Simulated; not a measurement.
# Calculated records

```json
{"subject": "Simulated STM of Pb(111)-(2x2)-F, top site", "lattice_ang": [[7.0004, -0.0, 0.0], [3.5002, 6.0625, 0.0], [0.0, 0.0, 27.6439]], "atoms": [["Pb", 0.0, 0.0, 0.3075], ["Pb", 0.0, 0.5, 0.3075], ["Pb", 0.5, 1.0, 0.3075], ["Pb", 0.5, 0.5, 0.3075], ["Pb", 0.1667, 0.1667, 0.4109], ["Pb", 0.1667, 0.6667, 0.4109], ["Pb", 0.6667, 0.1667, 0.4109], ["Pb", 0.6667, 0.6667, 0.4109], ["Pb", 0.3333, 0.3333, 0.5209], ["Pb", 0.3378, 0.8311, 0.5176], ["Pb", 0.8311, 0.3378, 0.5176], ["Pb", 0.8311, 0.8311, 0.5176], ["Pb", 1.0, 1.0, 0.6391], ["Pb", 0.0012, 0.4994, 0.6214], ["Pb", 0.4994, 0.0012, 0.6214], ["Pb", 0.4994, 0.4994, 0.6214], ["F", 0.0, 1.0, 0.7153]], "method": "plane-wave DFT, PBE, built-in PAW; Tersoff-Hamann images (and 1 further level or step)", "program": "unnamed code", "settings_of_one_run": "cutoff 600 eV, 12×12×1 k-mesh, Fermi-Dirac occupations, smearing width 0.05 eV, surface Pb(111)-(2x2)-F, top site, biases (-0.05, -0.4, -1.2, 0.05, 0.4, 1.2) V, heights (3.5) Å, PAW set soft 2", "cost": "4 runs, 11 min in all on 4 threads of Arm Neoverse V2, shared host (the runs of this entry)", "notes": "This run has no spin polarisation although its electron count is odd. The program’s warnings: xc potential rough in thin density. Windows of 0.1 eV or less hold few states of the mesh, so their images are sensitive to sampling. The in-plane cell was held at the value typed in, not relaxed. Spin-orbit coupling is left out, which matters for the bands of elements this heavy.", "results": {"work_function": "5.82 eV", "filled_states_sample_bias_minus_0p05_v_setpoint_the_mean_density_at_3p5_a": "corrugation 1.1 Å, highest over F", "filled_states_sample_bias_minus_0p4_v_setpoint_the_mean_density_at_3p5_a": "corrugation 1.1 Å, highest over F", "filled_states_sample_bias_minus_1p2_v_setpoint_the_mean_density_at_3p5_a": "corrugation 0.83 Å, highest over F", "empty_states_sample_bias_plus_0p05_v_setpoint_the_mean_density_at_3p5_a": "corrugation 1.2 Å, highest over F", "empty_states_sample_bias_plus_0p4_v_setpoint_the_mean_density_at_3p5_a": "corrugation 1.0 Å, highest over F", "empty_states_sample_bias_plus_1p2_v_setpoint_the_mean_density_at_3p5_a": "corrugation 0.28 Å, highest over F"}}
```

[Logs are printed without paths, hosts, clocks, repeated set-up lines and the standing remarks that a program may print on its own settings, such as how far it seeks lower states.]

[Hosts, paths, dates, database ids (printed as entryN), source tags and the programs' standing remarks are cut or masked in the printed files.]
